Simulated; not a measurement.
# Electron–phonon scattering in Os-Re-Re-Os stack of (100) layers, part 2 of 5

Question: is the lattice of Os-Re-Re-Os stack of (100) layers stable, and if so, what are its coupling constant and resistivity?

DFT PBEsol, scalar-relativistic, plane waves, PAW; PAW set soft_1.

So far: The structure; Rough relaxation; Relaxing cell and atoms.

### 4. Tight relaxation

Residual forces and stress shift phonon frequencies, so the cell is relaxed again, with tight thresholds and the mesh and smearing of this input.

File input.yaml:

```yaml
crystal:
  lattice:
    - [2.7101025257, 0.0, 0.0]
    - [0.0, 2.7101025257, 0.0]
    - [0.0, 0.0, 35.466521122]
  atoms:
    - { symbol: Os, position: [0.0, 0.0, 0.1586131867] }
    - { symbol: Re, position: [0.5, 0.5, 0.2077682059] }
    - { symbol: Re, position: [0.0, 0.0, 0.2668557343] }
    - { symbol: Os, position: [0.5, 0.5, 0.3160107535] }
  periodic: [true, true, false]
kpoints:
  mp_grid: { grid: [12, 12, 1] }
hamiltonian:
  xc: pbesol
  pseudopotentials: { kind: paw, paw: { folder: soft_1 }, xc_functional: pbe }
scf:
  occupations: { method: methfessel_paxton, width: 0.2 }
output:
  forces: true
  stress: true
  eigenvalues: true
relax:
  adjacent_minimum: "off"
  f_tol: 0.001
  max_steps: 60
  cell: { stress_2d_tol: 0.002 }
```

Started as:

```bash
$ dft run input.yaml --threads 4 --pin off --max-ram 12288MiB --backend cpu --events-out ev --progress --plain --runs-dir out
```

Numbers of over 12 decimals in the logs are rounded to 6 here.

Log:

```text
[the first part of the log is left out]
  E_aug_tail   = 0.001037  (compensation charges beyond the density's cutoff)
  E_ewald      = 143395.145643
  E_core_change = 0.962649  (= ΣΔE_core)
  E_smearing   = -0.003652  (= −TS)
  E_closure    = -0.000000  (closes the sum)
  Σ components = -43977.699337   (vs F -43977.699337, Δ=0.00e0)
--- Forces (eV/Å), atoms counted from 1 ---
  atom   1  Os    -0.00000000     0.00000000    -0.00001310
  atom   2  Re    -0.00000000     0.00000000     0.00001009
[...]
0.000000      -0.000043       0.000000
        0.000000       0.000000       0.000000
  P = ½ c Tr σ = -0.0000 N/m
--- Band table (eV; the first three rows and the last of 28) ---
[...]
--- Relaxed structure (5 steps of the walk, 4 accepted, 1 SCFs on fresh bases) ---
[...]
cell:  # Å, volume = 260.3726 Å³
    - [2.709495, 0, 0.0]
    - [0, 2.709495, 0.0]
    - [0.0, 0.0, 35.466521122]
  atoms:
    - { symbol: Os, position: [0, 0, 0.158581] }
    - { symbol: Re, position: [0.5, 0.5, 0.207746] }
    - { symbol: Re, position: [0, 0, 0.266878] }
    - { symbol: Os, position: [0.5, 0.5, 0.316043] }
```

Wall time 31 s (4 threads of Arm Neoverse V2, shared host); peak memory 0.72 GiB.

Little changed from the start: no atom moved by 0.005 Å and no cell edge by 0.1 %.

### 5. Lattice stability: q 2×2×1, k 6×6×1

Couplings are defined for a stable lattice alone, so phonons come first.

input.yaml, the sections that differ from step 4:

```yaml
crystal:
  lattice:
    - [2.7094951847, 0.0, 0.0]
    - [0.0, 2.7094951847, 0.0]
    - [0.0, 0.0, 35.466521122]
  atoms:
    - { symbol: Os, position: [0.0, 0.0, 0.1585807733] }
    - { symbol: Re, position: [0.5, 0.5, 0.2077463179] }
    - { symbol: Re, position: [0.0, 0.0, 0.2668776223] }
    - { symbol: Os, position: [0.5, 0.5, 0.3160431669] }
  periodic: [true, true, false]
kpoints:
  mp_grid: { grid: [6, 6, 1] }
output:
  eigenvalues: true
phonons:
  method: dfpt
  qmesh: [2, 2, 1]
  temperatures: { t_max: 1000, t_step: 50 }
  qpath:
    path: [[0.0, 0.0, 0.0], [0.0, 0.5, 0.0], [0.5, 0.5, 0.0], [0.0, 0.0, 0.0]]
    npoints: 10
# hamiltonian, scf: as in step 4
# relax: removed
```

Log:

```text
Warning: crystal.symmetry: narrowed to the stabiliser of the run's FFT grids — unitary ops 16 → 8. A phonons.method: dfpt run fills in the rows of the dynamical matrix that it does not solve by its symmetry operations, which is exact only for operations that map its FFT grids onto themselves: filled in by any other, the frequencies could depend on the order in which like atoms are typed, or, by more than the grids' own error, on where the crystal sits among the grids' points. Excluded: 8 operations. The run can therefore solve more perturbations, solve them on more k-points, or both, and cost more. [rest of the remark cut]
[...]
Crystal: 4 atoms, lattice volume = 260.373 Å³
Basis set: ecut = 420 eV, 5187 PW (Γ), exchange–correlation on 40×40×480 points (8 copies of the dense FFT grid, shifted against one another)
Bands: 38, of which v1, the nominal top of the filled ones, is band 31 counted from 1 (30 counted from 0)
Symmetry: 16 space group operations
k-points: 10 of 36 (irreducible under 8 space group operations)
[...]
SCF iter   1: F=—  HF=-43979.577092 eV  |F-HF|=—  |Δ(HF+E_count)|=         —  Δρ=3.36e-2  dr2=1.10e1  ethr=3.10e-3  ⟨swp⟩=16.8  Hψ=2948  notcnv=0
[...]
SCF iter  15: F=-43977.542773 eV  HF=-43977.542773 eV  |F-HF|=4.80e-10  |Δ(HF+E_count)|=  1.60e-10  S|Δr|=    0.00e0  Δρ=4.19e-8  dr2=3.11e-12  ethr=1.00e-12  ⟨swp⟩=20.9  Hψ=3399  notcnv=0
SCF 1 converged in 15 iterations: F = -43977.542773 eV  dr2 = 3.11e-12
[...]
phonons: the bands overlap, so this run is a metal and interpolates without the dipole-dipole term. If the crystal is really an insulator or semiconductor, its LO-TO splitting is missing
NSCF: frozen V_eff on 10 k-points
[...]
DFPT response loops at q = (0, 0, 0) (fractional): preconditioner auto → none (partly filled bands, converged f_vac=0.726); β = 0.50; Broyden in place of MSR1
[...]
SCF converged after 15 iterations
Stability not checked: this state was not tested for a lower state beside it, because cold or Methfessel-Paxton smearing, or corrected tetrahedra, fill the levels in a way that the test cannot read (fill_not_monotonic; see scf.lower_state_search)
Free energy (F): -43977.542773 eV
[...]
Internal energy: -43977.525411 eV  (E = F + TS)
E sigma→0 (E₀):  -43977.538433 eV
Entropy (-TS):   -0.017363 eV (-4.341 meV/atom)
Fermi energy:    -4.925931 eV
Step filling:    the computed levels leave a gap of 0.0000 eV = 0.0 smearing widths at the electron count; against every level under it full and every level over it empty, smearing changes F+E_penalty+E_count by -17.474 meV and its σ→0 estimate by -13.133 meV
[...]
--- Band table (eV; the first three rows and the last of 10) ---
  k-point 0: bands = [... 27 lower, -6.0687, -6.0025, -6.0025, -4.8643, -3.9857, -3.8156, -3.7628, -3.3942, ... 3 higher]
  k-point 1: bands = [... 27 lower, -6.2349, -5.6271, -5.4445, -5.4406, -5.1414, -4.9338, -4.7562, -3.5963, ... 3 higher]
  k-point 2: bands = [... 27 lower, -6.6792, -6.4945, -6.3391, -6.2513, -5.9691, -3.9877, -3.6781, -3.6242, ... 3 higher]
  k-point 9: bands = [... 27 lower, -4.3676, -3.2657, -3.2657, -2.2441, -2.2441, -1.1582, -1.1582, -0.6906, ... 3 higher]
--- Phonons (Γ-DFPT): 8 representative perturbations + reference (Σ response iterations 42) ---
  ASR residual: 9.959e-5 → 0.000e0 eV/Å²; symmetrization residual: 1.008e-4 eV/Å²
  The last average, over the group as it would stand without the narrowing to the FFT grids, took up to 3.675e-5 eV/Å² of the zone centre's force constants
  ASR residual per site (eV/Å²): 4.43e-5 9.96e-5 2.62e-5 5.79e-5
  Γ frequencies (cm⁻¹): 0.00 0.00 0.00 53.05 53.05 99.99 125.47 125.47 144.31 144.31 166.24 183.99
--- Phonons (arbitrary-q DFPT): 3 irreducible q on the 2×2×1 mesh ---
  q = [0.0000, 0.0000, 0.0000] (star 1, of the zone-centre solve; hermiticity 1.50e-5, symmetrization 2.58e-12, taken by the last average 2.74e-6): -0.00 0.00 0.00 53.05 53.05 99.99 125.47 125.47 144.31 144.31 166.24 183.99
  q = [0.0000, -0.5000, 0.0000] (star 2, 12 solved perturbations on 16 of 36 k-point pairs; hermiticity 2.73e-6, symmetrization 7.70e-9, taken by the last average 1.63e-6): 84.77 84.77 98.91 98.91 111.17 111.17 112.99 112.99 168.27 168.27 206.28 206.28
  q = [-0.5000, -0.5000, 0.0000] (star 1, 8 solved perturbations in 104 linear systems a pass and spin channel, the states on 16 of 36 k-point pairs; hermiticity 4.76e-6, symmetrization 3.64e-9, taken by the last average 2.10e-6): -80.33 -80.33 -76.82 -76.82 80.96 80.96 126.37 126.37 153.14 153.14 171.93 171.93
  sum rule: each row above includes the acoustic sum rule's correction from the zone centre's row sums; it moved no ω² by more than (0.38 cm⁻¹)²
  mesh force constants: q→R imaginary residual 2.09e-17; ASR residual 9.959e-5 → 0.000e0 eV/Å²; symmetrization residual 5.329e-15 eV/Å²
  interpolated dispersion: 31 rows × 12 modes
  density of states and harmonic sums: on the 24×24×1 q-mesh, interpolated from the force constants of a 2×2×1 supercell (no non-analytic term)
  largest difference from the sums on the solved wave vectors: F 2.98e-1 eV, S 3.92e-4 and C_V 9.70e-5 eV/K
  zero-point energy: 0.083305 eV/cell   skipped modes (ω ≤ 0): 70, of them read as no rigid motion or as one in doubt: 67 (6.458e-1 modes/cell left out, lowest -80.33 cm⁻¹)   left out of the sums: 5.43e-2 of the cell's modes: C_V's classical limit lies that fraction below 3 k_B per atom; for a crystal, a wire or a layer, F and S can be off by more, and a phonons.interpolated_qmesh denser along its periods is the remedy for the sampling
```

Run time: 2.4 min. Hardware: 4 threads; peak memory 1.1 GiB.

Reading the cycles: dr2 is the Hartree energy of the density residual (eV), the measure of convergence; HF is the Harris–Foulkes estimate of the energy, which meets the free energy F at convergence.

Numbers from this step:

| Quantity | Value |
| --- | --- |
| share of imaginary modes in the plain interpolation between solved wavevectors | 0.0529 |
| highest frequency, solved or plainly interpolated | 206.3 cm⁻¹ |

Solved on the 2×2×1 mesh alone; all other wavevectors are interpolated. Phonon branches along the path, in cm⁻¹:

```
  point  branch 1  branch 2  branch 3  branch 4  branch 9  branch 10  branch 11  branch 12
      Γ         0         0         0        53       144        144        166        184
halfway        53        56        68        91       159        167        177        186
      X        85        85        99        99       168        168        206        206
halfway        18        18        48        48       145        145        188        188
      M       -80       -80       -77       -77       153        153        172        172
halfway        40        66        68        74       147        158        173        177
      Γ         0         0         0        53       144        144        166        184
```

Lowest modes at the softest wavevector of the mesh. Modes at q = (0.500, 0.500, 0.000), with each element's share of the kinetic energy (negative means imaginary):

```
mode  frequency (cm⁻¹)  Os %  Re %
   1             -80.3    98     2
   2             -80.3    98     2
   3             -76.8    96     4
   4             -76.8    96     4
   5              81.0     1    99
   6              81.0     1    99
```

Displacements in mode 2 (-80.3 cm⁻¹), the largest set to 1, in the home cell:
```
Os1  1.00  0.58  0.00
Re2  0.08  0.14  0.00
Re3 -0.14 -0.08  0.00
Os4 -0.58 -1.00  0.00
```

Displacements in mode 4 (-76.8 cm⁻¹), the largest set to 1, in the home cell:
```
Os1 -0.51 -1.00  0.00
Re2 -0.20 -0.10  0.00
Re3 -0.10 -0.20  0.00
Os4 -1.00 -0.51  0.00
```

Among the solved wavevectors the lowest mode, translations apart, is -80.3 cm⁻¹, imaginary.

### 6. Lattice stability: q 3×3×1, k 9×9×1

An imaginary mode on so few k-points may come from the sampling, so the phonons are repeated with another q and k mesh.

input.yaml, as its differences from that of step 5:

```diff
@@ -12,3 +12,3 @@
 kpoints:
-  mp_grid: { grid: [6, 6, 1] }
+  mp_grid: { grid: [9, 9, 1] }
 hamiltonian:
@@ -22,3 +22,3 @@
   method: dfpt
-  qmesh: [2, 2, 1]
+  qmesh: [3, 3, 1]
   temperatures: { t_max: 1000, t_step: 50 }
```

Log:

```text
[...]
Crystal: 4 atoms, lattice volume = 260.373 Å³
Basis set: ecut = 420 eV, 5187 PW (Γ), exchange–correlation on 40×40×480 points (8 copies of the dense FFT grid, shifted against one another)
Bands: 38, of which v1, the nominal top of the filled ones, is band 31 counted from 1 (30 counted from 0)
Symmetry: 16 space group operations
k-points: 15 of 81 (irreducible under 8 space group operations)
[...]
SCF iter   1: F=—  HF=-43979.718017 eV  |F-HF|=—  |Δ(HF+E_count)|=         —  Δρ=3.30e-2  dr2=1.19e1  ethr=3.10e-3  ⟨swp⟩=15.9  Hψ=4385  notcnv=0
[...]
SCF iter  14: F=-43977.687280 eV  HF=-43977.687280 eV  |F-HF|=1.46e-11  |Δ(HF+E_count)|=   1.44e-9  S|Δr|=    0.00e0  Δρ=2.77e-8  dr2=2.58e-12  ethr=1.00e-12  ⟨swp⟩=20.2  Hψ=4945  notcnv=0
SCF 1 converged in 14 iterations: F = -43977.687280 eV  dr2 = 2.58e-12
[...]
SCF converged after 14 iterations
[...]
Free energy (F): -43977.687280 eV
[...]
Internal energy: -43977.688016 eV  (E = F + TS)
E sigma→0 (E₀):  -43977.687464 eV
Entropy (-TS):   0.000736 eV (0.184 meV/atom)
Fermi energy:    -4.934886 eV
[...]
--- Band table (eV; the first three rows and the last of 15) ---
  k-point 0: bands = [... 27 lower, -6.0290, -5.9463, -5.9463, -4.7857, -3.9168, -3.7536, -3.7054, -3.3294, ... 3 higher]
  k-point 1: bands = [... 27 lower, -6.0427, -5.6999, -5.4478, -4.9791, -4.8969, -4.5516, -4.3013, -3.2861, ... 3 higher]
  k-point 2: bands = [... 27 lower, -6.3508, -5.9823, -5.6529, -5.5583, -5.1308, -5.0220, -4.5936, -3.2897, ... 3 higher]
  k-point 14: bands = [... 27 lower, -4.3299, -3.5043, -3.4920, -2.4654, -2.3321, -2.1892, -1.3843, -1.2520, ... 3 higher]
[...]
ASR residual: 1.580e-4 → 0.000e0 eV/Å²; symmetrization residual: 7.264e-5 eV/Å²
[...]
ASR residual per site (eV/Å²): 7.66e-5 1.58e-4 1.07e-4 7.67e-5
[...]
--- Phonons (arbitrary-q DFPT): 3 irreducible q on the 3×3×1 mesh ---
[...]
interpolated dispersion: 31 rows × 12 modes
[...]
zero-point energy: 0.101612 eV/cell   skipped modes (ω ≤ 0): 3   left out of the sums: 4.34e-4 of the cell's modes: C_V's classical limit lies that fraction below 3 k_B per atom; for a crystal, a wire or a layer, F and S can be off by more, and a phonons.interpolated_qmesh denser along its periods is the remedy for the sampling
```

Elapsed: 7.3 min, on 4 threads; peak memory 2 GiB.

Numbers from this step:

* zero point energy: 0.1016 eV/cell
* share of imaginary modes in the plain interpolation between solved wavevectors: 0
* highest frequency, solved or plainly interpolated: 224.9 cm⁻¹

Solved on the 3×3×1 mesh alone; all other wavevectors are interpolated. The phonon branches at the labelled points (cm⁻¹):

```
  point  branch 1  branch 2  branch 3  branch 4  branch 9  branch 10  branch 11  branch 12
      Γ         0         0         0        58       154        154        174        210
halfway        57        63        64        98       166        182        192        196
      X       101       101       101       101       178        178        224        224
halfway        94        94       108       108       188        188        212        212
      M       112       112       121       121       188        188        194        194
halfway        65        89        97       101       167        168        197        202
      Γ         0         0         0        58       154        154        174        210
```

Among the solved wavevectors the lowest mode, translations apart, is 57.6 cm⁻¹, so these are real on this k mesh. This mesh lacks the wavevector at which the coarser one was unstable.

[end of part 2 of 5]

[Logs are printed without paths, hosts, clocks, repeated set-up lines and the standing remarks that a program may print on its own settings, such as how far it seeks lower states.]

[Hosts, paths, dates, database ids (printed as entryN), source tags and the programs' standing remarks are cut or masked in the printed files.]
